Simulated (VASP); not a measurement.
# Second-order shift of the [001] conduction valley in germanium layers strained in the (110) plane

## Problem

Germanium has an indirect gap, and without strain its lowest conduction minimum lies at L. The valleys on the cube axes matter for hot electrons, and wherever strain or alloying with silicon brings them down. Their relative energies then decide which of them fill first, and so which effective masses govern a current.

A layer is strained equally in all directions of its (110) plane and is free to relax along its normal. In cube axes it carries a shear ε_xy, which does not split the cube-axis valleys to first order. How far does this shear lower the [001] valley in second order, and how far apart are the [001] and [100] valleys at an in-plane strain of 1.5 %?

| quantity | symbol | value | unit | origin |
| --- | --- | --- | --- | --- |
| strain along the normal [110] of the case to be predicted | ε_⊥^* | −0.6930 | % | computed [1] |
| imposed in-plane strain of the case to be predicted | ε_∥^* | 1.5 | % | imposed in the run |

[1] Computed: VASP 6.6.1, plane waves and PAW, PBEsol, atoms relaxed at each strain.

The strains and valley energies below are computed. Cells and atoms were relaxed with PBEsol. The bands were then computed on those cells with TB-mBJ, a model exchange potential aimed at gaps, including spin-orbit coupling. Each valley energy is the minimum of a parabola through the three lowest of six points on the outer part of the line to X, or the value at X. "Along" means along the layer normal, "across" means in the plane, and δ = ε⊥ − ε∥.

Layers in the (001) plane:

Rows under biaxial strain in the (001) plane: strain along and across [001], δ their difference, valley energies above the valence top, S = E(z) − E(x) (computed: VASP 6.6.1, plane waves and PAW, TB-mBJ potential with spin-orbit coupling, on cells and atoms relaxed with PBEsol; strains from the relaxation):

| ε along (%) | ε across (%) | δ (%) | E(z) (eV) | E(x) (eV) | S (eV) |
| --- | --- | --- | --- | --- | --- |
| 0.684 | −1.000 | 1.684 | 0.9734 | 0.8158 | 0.1576 |
| −0.813 | 1.000 | −1.813 | 0.7845 | 0.9504 | −0.1659 |

Layers in the (110) plane:

Rows under biaxial strain in the (110) plane: strain along and across [110], δ their difference, valley energies above the valence top, S = E(z) − E(x) (computed: VASP 6.6.1, plane waves and PAW, TB-mBJ potential with spin-orbit coupling, on cells and atoms relaxed with PBEsol; strains from the relaxation):

| ε along (%) | ε across (%) | δ (%) | E(z) (eV) | E(x) (eV) | S (eV) |
| --- | --- | --- | --- | --- | --- |
| 0.429 | −1.000 | 1.429 | 0.8113 | 0.8918 | −0.0805 |
| −0.499 | 1.000 | −1.499 | 0.9303 | 0.8775 | 0.0528 |

Layers in the (111) plane, where v₂ and v₃ are the depths of the second and third valence levels below the top one:

Biaxial (111) rows, where all cube-axis valleys stay equal: f is the valley above the mean of the three valence levels, E + (v₂ + v₃)/3 (computed: VASP 6.6.1, plane waves and PAW, TB-mBJ potential with spin-orbit coupling, on cells and atoms relaxed with PBEsol):

| ε∥ (%) | δ (%) | E (eV) | v₂ (eV) | v₃ (eV) | f (eV) |
| --- | --- | --- | --- | --- | --- |
| −1.0 | 1.336 | 0.8595 | 0.0740 | 0.3373 | 0.9966 |
| 0.0 | −0.017 | 0.9376 | 0.0003 | 0.2744 | 1.0292 |
| 1.0 | −1.450 | 0.9000 | 0.1009 | 0.3397 | 1.0469 |

1. Derive the splitting S = E(z) − E(x) of a (110) layer to second order in the shear.
2. Find the first-order constant from the (001) rows and the second-order constant from the (110) rows.
3. Predict S for the (110) layer at 1.5 %.
4. Test the second-order constant on the (111) layers, where the cube-axis valleys do not split.

## Strain and the two bands near X

The strain tensor is ε∥ times the unit matrix, plus δ along the normal. For the normal [110] this gives

ε_zz = ε∥, ε_xx = ε_yy = (ε⊥ + ε∥)/2, ε_xy = δ/2.

To first order, a cube-axis valley shifts by Ξ_u times the strain along its axis, plus a volume term common to all. A shear ε_xy changes sign under a quarter turn about z, while the energy of the z valley cannot, so the shear has no linear effect there. What remains is

S⁽¹⁾ = Ξ_u(ε_zz − ε_xx) = −½ Ξ_u δ.

In the diamond structure the two lowest conduction bands meet at X and separate linearly away from it. Let q be the distance from X along z. Keep only these two bands, and take their coupling Dε_xy as independent of q. The lower band, measured from X, is then

E(q) = aq² − √(b²q² + D²ε_xy²).

Without shear the minimum lies at q = b/(2a), where the bands are W = b²/a apart. With shear, minimising over q gives

E_min = −W/4 − D²ε_xy²/W.

The drop is Kε_xy² with K = D²/W, the result of second-order perturbation theory. In this model the law stays exactly quadratic, because the minimum moves towards X as the shear grows. The valleys on x and y respond in this way to ε_yz and ε_zx, which vanish here. Their coupling to remote bands is neglected, so

S = −½ Ξ_u δ − Kε_xy².

## The first-order constant

In a (001) layer S = Ξ_u δ. Taking the difference of the two rows nearly removes any even term:

Ξ_u = [0.1576 − (−0.1659)] eV / [0.01684 − (−0.01813)] = 9.251 eV.

## The second-order constant

For the (110) row under in-plane compression:

S⁽¹⁾₋ = −9.251 eV × 0.01429/2 = −0.06610 eV

K₋ = [−0.06610 − (−0.0805)] eV / (0.01429/2)² = 282 eV.

For the row under in-plane tension:

S⁽¹⁾₊ = −9.251 eV × (−0.01499)/2 = 0.06934 eV

K₊ = (0.06934 − 0.0528) eV / (−0.01499/2)² = 294 eV.

The mean is

K = (282 + 294) eV / 2 = 288 eV.

An error in Ξ_u pushes K₋ and K₊ in opposite directions and almost cancels in the mean. Lowering Ξ_u by about half a percent would make the two values equal. The size of K comes from its denominator: W is only a fraction of an electronvolt. Since the atoms were relaxed, K also includes the effect of the relative shift of the two sublattices under shear.

## The layer at 1.5 %

δ* = −0.6930 % − 1.500 % = −2.193 %

S⁽¹⁾* = −9.251 eV × (−0.02193)/2 = 0.1014 eV

Kε_xy² = 288 eV × (−0.02193/2)² = 0.03463 eV

S* = 0.1014 eV − 0.03463 eV = 0.0668 eV.

The shear thus lowers the [001] valley by about 35 meV and removes a third of the first-order splitting. The [001] valley still lies above the other two, by about 67 meV. Under in-plane compression the first-order term is negative, and the drop adds to the splitting instead of opposing it.

## The common drop in a (111) layer

Here all three shears equal δ/3, so every cube-axis valley drops equally. To see the drop, the valley is measured from the mean of the three valence levels, f = E + (v₂ + v₃)/3, which the shear does not move to first order. Averaging the rows at ±1 % gives the expected even part:

−288 eV × [(0.01336/3)² + (−0.01450/3)²]/2 = −0.0062 eV.

| step | symbol | value | unit |
| --- | --- | --- | --- |
| shear deformation potential from the two [001] rows | Ξ_u | 9.251 | eV |
| first-order splitting of the compressed (110) row | S^(1)_- | −0.06610 | eV |
| second-order coefficient from the compressed row | K_- | 282 | eV |
| first-order splitting of the stretched (110) row | S^(1)_+ | 0.06934 | eV |
| second-order coefficient from the stretched row | K_+ | 294 | eV |
| mean coefficient | K | 288 | eV |
| shear measure of the withheld row | δ^* | −2.193 | % |
| first-order splitting | S^(1)* | 0.1014 | eV |
| second-order drop | Kε_xy^2 | 0.03463 | eV |
| predicted splitting | S^* | 0.0668 | eV |
| drop expected in (111) layers from K, mean of the two rows | -Koverlineε_xy^2 | −0.0062 | eV |

## Comparison with the full band calculation

| quantity | this estimate | held against | unit | estimate less reference |
| --- | --- | --- | --- | --- |
| splitting E(z) − E(x), with the second-order term | 0.0668 | 0.0677 (a) | eV | −9.0×10⁻⁴ (−1.3 %) |
| the same, first order alone | 0.1014 | 0.0677 (a) | eV | +0.0337 (+50 %) |
| even part of f at ±1 %, (f₊ + f₋)/2 − f₀ | −0.0062 | −0.0074 (b) | eV | +0.00120 |

(a) Full calculation of the withheld row: VASP 6.6.1, plane waves and PAW, TB-mBJ potential with spin-orbit coupling, on cells and atoms relaxed with PBEsol.

(b) Full calculation: VASP 6.6.1, plane waves and PAW, TB-mBJ potential with spin-orbit coupling, on cells and atoms relaxed with PBEsol.

The (110) reference is a computed row whose energies did not enter the fit, although its relaxed normal strain did enter the prediction. A one percent doubt in Ξ_u alone moves S* by about 0.001 eV, so the two values agree. The first-order law alone is too high by half. The test reaches a squared shear about twice that of the fitted rows. It supports the strain law, but not the accuracy of TB-mBJ, which both sides share.

The (111) test is looser. The computed even part is more negative than expected by 0.0012 eV. About half of this can be argued from the table: the volume strains (3ε∥ + δ) of the two strained rows average about 0.04 % below that of the middle row, and f rises by about 0.016 eV per percent of volume strain. This leaves roughly −0.0006 eV. The rest may hold curvature of the volume shift, second-order shifts of the valence mean and an error of the parabola; these were not separated here. The test confirms the size of K, not its second figure.

## Range of the law and the next calculation

The quadratic law ends when the minimum reaches X, at |Dε_xy| = W/2. The drop is then W/4, or roughly 0.1 eV if W is near half an electronvolt, and beyond that point it grows linearly with shear. Well before this, the valley flattens along its axis, and its transverse masses along [110] and [1−10] become unequal, so unstrained masses should not be combined with these energies.

The next step would be a GW quasiparticle calculation with spin-orbit coupling on the same cells. TB-mBJ tends to make bands too narrow, so GW would probably widen W. If D stayed the same, K would fall, the [001] valley would rise, and the splitting under tension would increase. This sign is a conjecture, since a larger D would act the other way.

Measured cost of this study's runs, whether or not they are used above (VASP, Ge, 2 atoms, cutoff 470 eV), on shared hosts:

| run | level | k-mesh | hardware | runs | wall time |
| --- | --- | --- | --- | --- | --- |
| cell relaxation | PBEsol | 9×9×9 | 8 MPI ranks of Intel Xeon 6975P-C (Granite Rapids) | 2 | 5 to 6.2 s each |
| relaxation of atoms | PBEsol | 9×9×9 | 2 MPI ranks of Intel Xeon 6975P-C (Granite Rapids) | 39 | 5.6 to 60 s each |
| SCF and bands | TB-mBJ, spin-orbit | 7×7×7 | 2 MPI ranks of Intel Xeon 6975P-C (Granite Rapids) | 18 | 1.8 to 5.7 min each |
| SCF and bands | r2SCAN, spin-orbit | 7×7×7 | 2 MPI ranks of Intel Xeon 6975P-C (Granite Rapids) | 18 | 4.5 to 8.8 min each |
| cell relaxation | PBEsol | 9×9×9 | 8 MPI ranks of AMD EPYC 7R43 (Zen 3) | 1 | 12 s |
| relaxation of atoms | PBEsol | 9×9×9 | 2 MPI ranks of AMD EPYC 7R43 (Zen 3) | 19 | 21 to 70 s each |
| SCF and bands | TB-mBJ, spin-orbit | 7×7×7 | 2 MPI ranks of AMD EPYC 7R43 (Zen 3) | 9 | 4.4 to 7.4 min each |
| SCF and bands | r2SCAN, spin-orbit | 7×7×7 | 2 MPI ranks of AMD EPYC 7R43 (Zen 3) | 9 | 12 to 16 min each |
